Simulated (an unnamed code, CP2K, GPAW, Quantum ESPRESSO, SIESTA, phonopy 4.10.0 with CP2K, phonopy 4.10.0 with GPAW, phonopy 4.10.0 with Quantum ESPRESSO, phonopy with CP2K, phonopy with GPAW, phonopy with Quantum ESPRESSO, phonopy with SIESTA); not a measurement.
# SnO2 (P-6m2): zone-centre modes from displaced atoms

Is this structure of SnO2 (P-6m2) stable at the zone centre, and do the programs agree?

Program: Quantum ESPRESSO 7.5. Level of theory: DFT LDA, plane waves, GBRV ultrasoft pseudopotentials (first level). Results are calculated unless marked as measured.

This is a report of a sequence of runs, with most program output left out.

### 1. Set-up

The cell holds 3 atoms: 1 Sn and 2 O. Its edges and angles: a = 3.320 Å, b = 3.320 Å, c = 20.000 Å, α = 90.0°, β = 90.0°, γ = 120.0°. Vacuum lies along c.

### 2. A first look

A cheap run with smearing and empty bands tells whether the crystal has a gap, which sets the smearing width and the k meshes later on.

This step: DFT LDA, scalar-relativistic, plane waves, PAW; PAW set soft_1 (unnamed code).

input.yaml reads:

```yaml
crystal:
  lattice:
    - [3.32, 0.0, 0.0]
    - [-1.66, 2.8752, 0.0]
    - [0.0, 0.0, 20.0]
  atoms:
    - { symbol: Sn, position: [0.333333, 0.666667, 0.5] }
    - { symbol: O, position: [0.666667, 0.333333, 0.56125] }
    - { symbol: O, position: [0.666667, 0.333333, 0.43875] }
kpoints:
  mp_grid: { grid: [6, 6, 1] }
hamiltonian:
  xc: lda
  pseudopotentials: { kind: paw, paw: { folder: soft_1 }, xc_functional: pbe }
scf:
  occupations: { method: gaussian, width: 0.1 }
output:
  forces: true
  stress: true
  eigenvalues: true
```

Run with:

```
dft run input.yaml --threads 2 --pin off --max-ram 5120MiB --backend cpu --events-out ev --progress --plain --runs-dir out
```

The job ended after 0.98 s (2 threads of Arm Neoverse V2, shared host; peak memory 0.32 GiB).

Worked out from the results:

```
gap on the k-mesh : 0 eV
area per atom     : 3.182 Å²
```

No gap opens on this mesh, so smearing is kept.

### 3. Relaxing the cell, Quantum ESPRESSO LDA

A level has its own equilibrium cell, which is sought here; levels that aren't relaxed below take the first one's cell. Plane waves with GBRV ultrasoft potentials: the basis doesn't move with the atoms and converges with the cutoff.

This step: DFT LDA, plane waves, GBRV ultrasoft pseudopotentials (Quantum ESPRESSO 7.5).

relax.py reads:

```python
import os
import numpy as np
from ase.io import read, write
from ase.calculators.espresso import Espresso, EspressoProfile
from ase.constraints import FixSymmetry
from ase.optimize import BFGS
from ase.filters import FrechetCellFilter

def calculator(label):
    return Espresso(profile=EspressoProfile(command='mpirun -n 2 pw.x -nk 2', pseudo_dir=os.path.abspath('pseudo')), directory=label,
                    pseudopotentials={'Sn': 'Sn.upf', 'O': 'O.upf'}, kpts=(15, 15, 1),
                    input_data=dict(ecutwfc=61.0, ecutrho=366.0, occupations='smearing', smearing='fd', degauss=0.00735, conv_thr=1e-10,
                                    mixing_beta=0.7, electron_maxstep=200, tprnfor=True, tstress=True))

atoms = read('POSCAR')
atoms.set_constraint(FixSymmetry(atoms, symprec=1e-3))
atoms.calc = calculator('relax')
opt = BFGS(FrechetCellFilter(atoms, mask=[1, 1, 0, 0, 0, 1]), trajectory='relax.traj')
if not opt.run(fmax=0.002, steps=80):
    raise RuntimeError('relaxation not converged')
print('cell', atoms.cell.cellpar().round(4), 'volume per atom', round(atoms.get_volume() / len(atoms), 4))
```

POSCAR reads:

```
Sn O 
 1.0000000000000000
     3.3199999999999998    0.0000000000000000    0.0000000000000000
    -1.6599999999999999    2.8752000000000000    0.0000000000000000
     0.0000000000000000    0.0000000000000000   20.0000000000000000
 Sn  O  
   1   2
Direct
  0.3333330000000000  0.6666670000000000  0.5000000000000000
  0.6666670000000001  0.3333330000000000  0.5612500000000001
  0.6666670000000001  0.3333330000000000  0.4387500000000000
```

Run with:

```
python relax.py
```

Hardware: 2 MPI ranks.

The steps of the relaxation:

| step | energy less that of the first step (eV) | largest force (eV/Å) | volume (Å³) |
| --- | --- | --- | --- |
| 1 | 0.0000 | 0.7814 | 190.91 |
| 2 | -0.1945 | 0.5384 | 186.28 |
| 3 | -0.7093 | 1.0491 | 163.02 |
| 4 | -0.7346 | 0.6890 | 162.60 |
| 5 | -0.7579 | 0.0419 | 159.95 |
| 6 | -0.7582 | 0.0045 | 160.39 |
| 7 | -0.7582 | 0.0000 | 160.33 |

| cell as run | before | after | change |
| --- | --- | --- | --- |
| a (Å) | 3.320 | 3.042 | -8.4 % |
| b (Å) | 3.320 | 3.042 | -8.4 % |

The atoms that moved most (Å, along periodic axes as changes of fractional coordinates times the final cell, across vacuum about the mean position):

| atom | dx | dy | dz | length |
| --- | --- | --- | --- | --- |
| O3 | 0.000 | 0.000 | 0.015 | 0.015 |
| O2 | 0.000 | 0.000 | -0.015 | 0.015 |

The relaxed structure:

```xyz
3
Lattice="3.0424 0.0000 0.0000 -1.5212 2.6348 0.0000 0.0000 0.0000 20.0000" Properties=species:S:1:pos:R:3
Sn    0.0000    1.7566   10.0000
O     1.5212    0.8783   11.2102
O     1.5212    0.8783    8.7898
```

Worked out from the results:

```
area per atom : 2.672 Å²
```

The cutoff is raised for this step, since the stress converges more slowly than the forces and a low one would shrink the cell.

### 4. Displaced cells, Quantum ESPRESSO LDA (own cell)

At the zone centre all cells move alike, so single atoms of the unit cell are moved, by 0.02 Å along the few directions that symmetry leaves unlike. In this tall cell the chosen directions point almost along c, so the in-plane shifts are only some thousandths of an Å and the in-plane and shear modes carry more noise.

forces.py reads:

```python
import os
import numpy as np
from ase.io import read, write
from ase.calculators.espresso import Espresso, EspressoProfile
from glob import glob

def calculator(label):
    return Espresso(profile=EspressoProfile(command='mpirun -n 2 pw.x -nk 2', pseudo_dir=os.path.abspath('pseudo')), directory=label,
                    pseudopotentials={'Sn': 'Sn.upf', 'O': 'O.upf'}, kpts=(15, 15, 1),
                    input_data=dict(ecutwfc=45.0, ecutrho=270.0, occupations='smearing', smearing='fd', degauss=0.00735, conv_thr=1e-10,
                                    mixing_beta=0.7, electron_maxstep=200, tprnfor=True, tstress=False))

forces = []
for name in sorted(glob('POSCAR-*')):
    atoms = read(name, format='vasp')
    atoms.calc = calculator(name.replace('POSCAR', 'disp'))
    forces.append(atoms.get_forces())
    print(name, 'energy', round(atoms.get_potential_energy(), 6), 'eV  largest force', round(float(abs(forces[-1]).max()), 5), 'eV/A', flush=True)
np.save('forces.npy', np.array(forces))
```

POSCAR reads:

```
Sn O 
 1.0000000000000000
     3.0424441114349521    0.0000000000000000    0.0000000000000000
    -1.5212220807174761    2.6348338756632854    0.0000000000000000
     0.0000000000000000    0.0000000000000000   20.0000000000000000
 Sn  O  
   1   2
Direct
  0.3333333333333335  0.6666666666666667  0.5000000000000000
  0.6666666666666667  0.3333333333333334  0.5605088000000000
  0.6666666666666667  0.3333333333333334  0.4394912000000001
```

displace.py reads:

```python
import phonopy
from phonopy.interface.calculator import read_crystal_structure, write_supercells_with_displacements

cell, info = read_crystal_structure('POSCAR', interface_mode='vasp')
ph = phonopy.Phonopy(cell, supercell_matrix=[1, 1, 1], primitive_matrix='P')
ph.generate_displacements(distance=0.02)
write_supercells_with_displacements('vasp', ph.supercell, ph.supercells_with_displacements)
ph.save('phonopy_disp.yaml')
print(len(ph.supercells_with_displacements), 'displaced supercells of', len(ph.supercell), 'atoms')
```

Run with:

```
python displace.py
python forces.py
```

The largest force components lie between 0.36 and 0.53 eV/Å. The forces are taken at 45 Ry, well under the cutoff of the relaxation, so they carry a larger basis error.

### 5. Force constants by phonopy, Quantum ESPRESSO LDA (own cell)

Forces over shifts give the constants, symmetry fills in the rest, and the drift of the forces is removed so that the acoustic modes vanish at Γ.

phonons.py reads:

```python
import numpy as np
import phonopy

ph = phonopy.load('phonopy_disp.yaml', produce_fc=False, is_nac=False)
f = np.load('forces.npy')
ph.forces = f - f.mean(axis=1, keepdims=True)
ph.produce_force_constants()
ph.symmetrize_force_constants()
ph.run_qpoints([[0, 0, 0]])
print('THz', np.round(ph.qpoints.frequencies[0], 3))
ph.set_irreps([0, 0, 0], degeneracy_tolerance=0.05)
ph.show_irreps()
```

Run with:

```
python phonons.py
```

Worked out from the results:

- highest optical zone-centre mode (no LO-TO term): 646.5 cm⁻¹
- lowest optical zone-centre mode: 78.58 cm⁻¹

No LO-TO term; unit eigenvectors of the mass-weighted matrix. The modes at Γ (shares of kinetic energy by element, %):

| mode | frequency (cm⁻¹) | Sn % | O % |
| --- | --- | --- | --- |
| 1 | 0.0 | 79 | 21 |
| 2 | 0.0 | 79 | 21 |
| 3 | 0.0 | 79 | 21 |
| 4 | 78.6 | 0 | 100 |
| 5 | 78.6 | 0 | 100 |
| 6 | 358.4 | 21 | 79 |
| 7 | 358.4 | 21 | 79 |
| 8 | 537.6 | 21 | 79 |
| 9 | 646.5 | 0 | 100 |

Displacements in mode 4 (78.6 cm⁻¹), the largest set to 1:
```
Sn1  0.00  0.00  0.00
O2  -1.00  0.27  0.00
O3   1.00 -0.27  0.00
```

Displacements in mode 6 (358.4 cm⁻¹), the largest set to 1:
```
Sn1 -0.27  0.07  0.00
O2   1.00 -0.27  0.00
O3   1.00 -0.27  0.00
```

The lowest optical mode at Γ lies at 79 cm⁻¹.

### 6. The level's own cell, GPAW LDA

A level has its own equilibrium cell, which is sought here; levels that aren't relaxed below take the first one's cell. Plane waves don't move with the atoms and converge with the cutoff; the PAW setups add fixed atomic parts.

This step: DFT LDA, scalar-relativistic, plane waves, GPAW PAW setups (GPAW 26.7.0).

relax.py reads:

```python
import os
import numpy as np
from ase.io import read, write
from gpaw import GPAW, PW, FermiDirac
from ase.constraints import FixSymmetry
from ase.optimize import BFGS
from ase.filters import FrechetCellFilter

def calculator(label):
    return GPAW(mode=PW(850), xc='LDA', kpts={'size': (15, 15, 1), 'gamma': True}, occupations=FermiDirac(0.1),
                convergence={'forces': 1e-4, 'density': 1e-7}, maxiter=200, txt=label + '.txt')

atoms = read('POSCAR')
atoms.set_constraint(FixSymmetry(atoms, symprec=1e-3))
atoms.calc = calculator('relax')
opt = BFGS(FrechetCellFilter(atoms, mask=[1, 1, 0, 0, 0, 1]), trajectory='relax.traj')
if not opt.run(fmax=0.002, steps=80):
    raise RuntimeError('relaxation not converged')
print('cell', atoms.cell.cellpar().round(4), 'volume per atom', round(atoms.get_volume() / len(atoms), 4))
```

POSCAR is that of step 4.

Run with:

```
mpirun -n 2 gpaw python relax.py
```

Relaxation path:

| step | energy less that of the first step (eV) | largest force (eV/Å) | volume (Å³) |
| --- | --- | --- | --- |
| 1 | 0.0000 | 0.1799 | 160.33 |
| 2 | -0.0015 | 0.1110 | 160.07 |
| 3 | -0.0028 | 0.0378 | 159.41 |
| 4 | -0.0029 | 0.0316 | 159.33 |
| 5 | -0.0030 | 0.0002 | 159.07 |

| cell as run | before | after | change |
| --- | --- | --- | --- |
| a (Å) | 3.042 | 3.031 | -0.4 % |
| b (Å) | 3.042 | 3.031 | -0.4 % |

The relaxed structure:

```cif
data_structure
_symmetry_space_group_name_H-M 'P 1'
_symmetry_Int_Tables_number 1
_cell_length_a 3.0305
_cell_length_b 3.0305
_cell_length_c 20.0000
_cell_angle_alpha 90.000
_cell_angle_beta 90.000
_cell_angle_gamma 120.000
_cell_volume 159.07
loop_
_atom_site_label
_atom_site_type_symbol
_atom_site_fract_x
_atom_site_fract_y
_atom_site_fract_z
_atom_site_occupancy
Sn1 Sn 0.33333 0.66667 0.50000 1
O2 O 0.66667 0.33333 0.56021 1
O3 O 0.66667 0.33333 0.43979 1
```

Worked out from the results:

```yaml
area_per_atom: 2.651 Å²
```

The cutoff is raised for this step, since the stress converges more slowly than the forces and a low one would shrink the cell.

### 7. Forces on displaced atoms, GPAW LDA (own cell)

In this tall cell the chosen directions point almost along c, so the in-plane shifts are only some thousandths of an Å and the in-plane and shear modes carry more noise.

forces.py reads:

```python
import os
import numpy as np
from ase.io import read, write
from gpaw import GPAW, PW, FermiDirac
from glob import glob
from ase.parallel import parprint, world

def calculator(label):
    return GPAW(mode=PW(650), xc='LDA', kpts={'size': (15, 15, 1), 'gamma': True}, occupations=FermiDirac(0.1),
                convergence={'forces': 1e-4, 'density': 1e-7}, maxiter=200, txt=label + '.txt')

forces = []
for name in sorted(glob('POSCAR-*')):
    atoms = read(name, format='vasp')
    atoms.calc = calculator(name.replace('POSCAR', 'disp'))
    forces.append(atoms.get_forces())
    parprint(name, 'energy', round(atoms.get_potential_energy(), 6), 'eV  largest force', round(float(abs(forces[-1]).max()), 5), 'eV/A', flush=True)
if world.rank == 0:
    np.save('forces.npy', np.array(forces))
```

POSCAR reads:

```
Sn O 
 1.0000000000000000
     3.0305321083229644    0.0000000000000000    0.0000000000000000
    -1.5152660291614823    2.6245178072258581    0.0000000000000000
     0.0000000000000000    0.0000000000000000   20.0000000000000000
 Sn  O  
   1   2
Direct
  0.3333333333333333  0.6666666666666666  0.5000000000000000
  0.6666666666666666  0.3333333333333333  0.5602080000000002
  0.6666666666666666  0.3333333333333333  0.4397920000000000
```

displace.py is that of step 4.

Run with:

```
python displace.py
mpirun -n 2 gpaw python forces.py
```

Hardware: 2 MPI ranks.

Worked out from the results:

| Property | Result |
| --- | --- |
| net force left over, by displaced cell | 1.80e-4, 0.00186, 0.00401 eV/Å |

The largest force components lie between 0.37 and 0.53 eV/Å. The forces are taken at 650 eV, well under the cutoff of the relaxation, so they carry a larger basis error.

### 8. Force constants by phonopy, GPAW LDA (own cell)

phonons.py is that of step 5.

Run with:

```
python phonons.py
```

Numbers from this step:

```
highest optical zone-centre mode (no LO-TO term) : 649.8 cm⁻¹
lowest optical zone-centre mode                  : 54.98 cm⁻¹
```

No LO-TO term; unit eigenvectors of the mass-weighted matrix. Modes at Γ, with each element's share of the kinetic energy:

| mode | frequency (cm⁻¹) | Sn % | O % |
| --- | --- | --- | --- |
| 1 | 0.0 | 79 | 21 |
| 2 | 0.0 | 79 | 21 |
| 3 | 0.0 | 79 | 21 |
| 4 | 55.0 | 0 | 100 |
| 5 | 55.0 | 0 | 100 |
| 6 | 355.8 | 21 | 79 |
| 7 | 355.8 | 21 | 79 |
| 8 | 539.3 | 21 | 79 |
| 9 | 649.8 | 0 | 100 |

The highest optical mode goes from 646 cm⁻¹ in the first level to 650 cm⁻¹, in a cell 0.8 % smaller, which alone would push it that way.

### 9. Side by side: Quantum ESPRESSO LDA GBRV ultrasoft 45 (own cell) and GPAW LDA 650 (own cell)

Modes are matched by rank at each shared wavevector, so modes of unlike symmetry can be paired where their order differs.

Worked out from the results:

```yaml
root_mean_square_difference: 13.8 cm⁻¹
largest_difference: 23.6 cm⁻¹
```

Mode numbers are those of the first run; the acoustic modes at Γ are left out. Frequencies side by side, by row:

| q (reciprocal lattice) | mode | Quantum ESPRESSO LDA GBRV ultrasoft 45 (own cell) (cm⁻¹) | GPAW LDA 650 (own cell) (cm⁻¹) |
| --- | --- | --- | --- |
| 0 0 0 | 4 | 78.58 | 54.98 |
| 0 0 0 | 5 | 78.58 | 54.98 |
| 0 0 0 | 6 | 358.4 | 355.8 |
| 0 0 0 | 7 | 358.4 | 355.8 |
| 0 0 0 | 8 | 537.6 | 539.3 |
| 0 0 0 | 9 | 646.5 | 649.8 |

The largest difference on the solved modes is 23.6 cm⁻¹, 3.7 % of the first level's highest frequency, between 79 and 55 cm⁻¹ as paired by rank.

### 10. The level's own cell, CP2K LDA DZVP-MOLOPT-SR-GTH

A level has its own equilibrium cell, which is sought here; levels that aren't relaxed below take the first one's cell. Gaussian orbitals (DZVP-MOLOPT-SR-GTH) carry the states and a plane-wave grid the density; both limit the forces.

This step: DFT LDA, Gaussian and plane waves, DZVP-MOLOPT-SR-GTH basis, GTH pseudopotentials (CP2K 2026.2).

relax.py reads:

```python
import os
import numpy as np
from ase.io import read, write
from ase.units import Rydberg
from ase.calculators.cp2k import CP2K
from ase.constraints import FixSymmetry
from ase.optimize import BFGS
from ase.filters import FrechetCellFilter

INP = '''&FORCE_EVAL
 &DFT
  &XC
   &XC_FUNCTIONAL PADE
   &END
  &END
  &MGRID
   REL_CUTOFF 60
  &END
  &QS
   EPS_DEFAULT 1E-12
  &END
  &KPOINTS
   SCHEME MONKHORST-PACK 15 15 1
   GAMMA_CENTERED T
  &END
  &SCF
   EPS_SCF 2E-8
   SCF_GUESS ATOMIC
   ADDED_MOS 8
   &DIAGONALIZATION
   &END
   &MIXING
    METHOD BROYDEN_MIXING
    ALPHA 0.2
    NBUFFER 10
   &END
   &SMEAR
    METHOD FERMI_DIRAC
    ELECTRONIC_TEMPERATURE 1160
   &END
  &END
 &END
&END'''

def calculator(label):
    return CP2K(command='mpirun -n 2 cp2k.psmp -s', label=label, xc=None, basis_set='DZVP-MOLOPT-SR-GTH', basis_set_file='BASIS_MOLOPT',
                potential_file='GTH_POTENTIALS', pseudo_potential='GTH-PADE', cutoff=1200 * Rydberg, max_scf=200,
                stress_tensor=True, print_level='MEDIUM', inp=INP)

atoms = read('POSCAR')
atoms.set_constraint(FixSymmetry(atoms, symprec=1e-3))
atoms.calc = calculator('relax')
opt = BFGS(FrechetCellFilter(atoms, mask=[1, 1, 0, 0, 0, 1]), trajectory='relax.traj')
if not opt.run(fmax=0.002, steps=80):
    raise RuntimeError('relaxation not converged')
print('cell', atoms.cell.cellpar().round(4), 'volume per atom', round(atoms.get_volume() / len(atoms), 4))
```

POSCAR reads:

```
Sn O 
 1.0000000000000000
     3.0424441114349521    0.0000000000000000    0.0000000000000000
    -1.5212220807174761    2.6348338756632854    0.0000000000000000
     0.0000000000000000    0.0000000000000000   20.0000000000000000
 Sn  O  
   1   2
Direct
  0.3333333333333335  0.6666666666666667  0.5000000000000000
  0.6666666666666667  0.3333333333333334  0.5605088000000000
  0.6666666666666667  0.3333333333333334  0.4394912000000001
```

Run with:

```
python relax.py
```

Hardware: 2 MPI ranks.

Relaxation path:

| step | energy less that of the first step (eV) | largest force (eV/Å) | volume (Å³) |
| --- | --- | --- | --- |
| 1 | 0.0000 | 0.0439 | 160.33 |
| 2 | -0.0002 | 0.0259 | 160.46 |
| 3 | -0.0006 | 0.0229 | 160.91 |
| 4 | -0.0006 | 0.0186 | 160.96 |
| 5 | -0.0006 | 0.0016 | 161.04 |

| cell as run | before | after | change |
| --- | --- | --- | --- |
| a (Å) | 3.042 | 3.049 | +0.2 % |
| b (Å) | 3.042 | 3.049 | +0.2 % |

Final coordinates:

```xyz
3
Lattice="3.0492 0.0000 0.0000 -1.5246 2.6407 0.0000 0.0000 0.0000 20.0000" Properties=species:S:1:pos:R:3
Sn    0.0000    1.7605   10.0000
O     1.5246    0.8802   11.2115
O     1.5246    0.8802    8.7885
```

Numbers from this step:

```yaml
area_per_atom: 2.684 Å²
```

The free energy falls by 0.2 meV an atom, and the optimiser's largest gradient, the cell's included, ends at 0.002 eV/Å.

### 11. Displaced cells, CP2K LDA DZVP-MOLOPT-SR-GTH (own cell)

forces.py reads:

```python
import os
import numpy as np
from ase.io import read, write
from ase.units import Rydberg
from ase.calculators.cp2k import CP2K
from glob import glob

INP = '''&FORCE_EVAL
 &DFT
  &XC
   &XC_FUNCTIONAL PADE
   &END
  &END
  &MGRID
   REL_CUTOFF 60
  &END
  &QS
   EPS_DEFAULT 1E-12
  &END
  &KPOINTS
   SCHEME MONKHORST-PACK 15 15 1
   GAMMA_CENTERED T
  &END
  &SCF
   EPS_SCF 2E-8
   SCF_GUESS ATOMIC
   ADDED_MOS 8
   &DIAGONALIZATION
   &END
   &MIXING
    METHOD BROYDEN_MIXING
    ALPHA 0.2
    NBUFFER 10
   &END
   &SMEAR
    METHOD FERMI_DIRAC
    ELECTRONIC_TEMPERATURE 1160
   &END
  &END
 &END
&END'''

def calculator(label):
    return CP2K(command='mpirun -n 2 cp2k.psmp -s', label=label, xc=None, basis_set='DZVP-MOLOPT-SR-GTH', basis_set_file='BASIS_MOLOPT',
                potential_file='GTH_POTENTIALS', pseudo_potential='GTH-PADE', cutoff=1200 * Rydberg, max_scf=200,
                stress_tensor=False, print_level='MEDIUM', inp=INP)

forces = []
for name in sorted(glob('POSCAR-*')):
    atoms = read(name, format='vasp')
    atoms.calc = calculator(name.replace('POSCAR', 'disp'))
    forces.append(atoms.get_forces())
    print(name, 'energy', round(atoms.get_potential_energy(), 6), 'eV  largest force', round(float(abs(forces[-1]).max()), 5), 'eV/A', flush=True)
    atoms.calc.close()
np.save('forces.npy', np.array(forces))
```

POSCAR reads:

```
Sn O 
 1.0000000000000000
     3.0492432152899944    0.0000000000000000    0.0000000000000000
    -1.5246216076449972    2.6407220867584771    0.0000000000000000
     0.0000000000000000    0.0000000000000000   20.0000000000000000
 Sn  O  
   1   2
Direct
  0.3333333333333333  0.6666666666666666  0.5000000000000000
  0.6666666666666667  0.3333333333333333  0.5605728000000000
  0.6666666666666667  0.3333333333333333  0.4394272000000000
```

displace.py is that of step 7.

Run with:

```
python displace.py
python forces.py
```

Numbers from this step:

- net force left over, by displaced cell: 7.00e-5, 0.00278, 0.00356 eV/Å

The largest force components lie between 0.36 and 0.50 eV/Å.

### 12. From forces to phonons, CP2K LDA DZVP-MOLOPT-SR-GTH (own cell)

phonons.py is that of step 8.

Run with:

```
python phonons.py
```

Worked out from the results:

| Item | Value |
| --- | --- |
| highest optical zone-centre mode (no LO-TO term) | 643.6 cm⁻¹ |
| lowest optical zone-centre mode | -106.6 cm⁻¹ |

No LO-TO term; unit eigenvectors of the mass-weighted matrix. Modes at Γ, with each element's share of the kinetic energy (negative means imaginary):

| mode | frequency (cm⁻¹) | Sn % | O % |
| --- | --- | --- | --- |
| 1 | -106.6 | 0 | 100 |
| 2 | -106.6 | 0 | 100 |
| 3 | 0.0 | 79 | 21 |
| 4 | 0.0 | 79 | 21 |
| 5 | 0.0 | 79 | 21 |
| 6 | 337.4 | 21 | 79 |
| 7 | 337.4 | 21 | 79 |
| 8 | 522.1 | 21 | 79 |
| 9 | 643.6 | 0 | 100 |

Displacements in mode 1 (-106.6 cm⁻¹), the largest set to 1:
```
Sn1  0.00  0.00  0.00
O2   1.00 -0.41  0.00
O3  -1.00  0.41  0.00
```

Displacements in mode 9 (643.6 cm⁻¹), the largest set to 1:
```
Sn1  0.00  0.00  0.00
O2   0.00  0.00  1.00
O3   0.00  0.00 -1.00
```

The highest optical mode goes from 646.5 cm⁻¹ in the first level to 643.6 cm⁻¹, in a cell 0.4 % larger, which alone would push it that way. An imaginary mode of 107i cm⁻¹ appears.

(Continued in part 2 of 2.)

[Host names and launcher messages were left out of these logs when they were recorded.]

[Logs are printed without paths, hosts, clocks, repeated set-up lines and the standing remarks that a program may print on its own settings, such as how far it seeks lower states.]

[Hosts, paths, dates, database ids (printed as entryN), source tags and the programs' standing remarks are cut or masked in the printed files.]
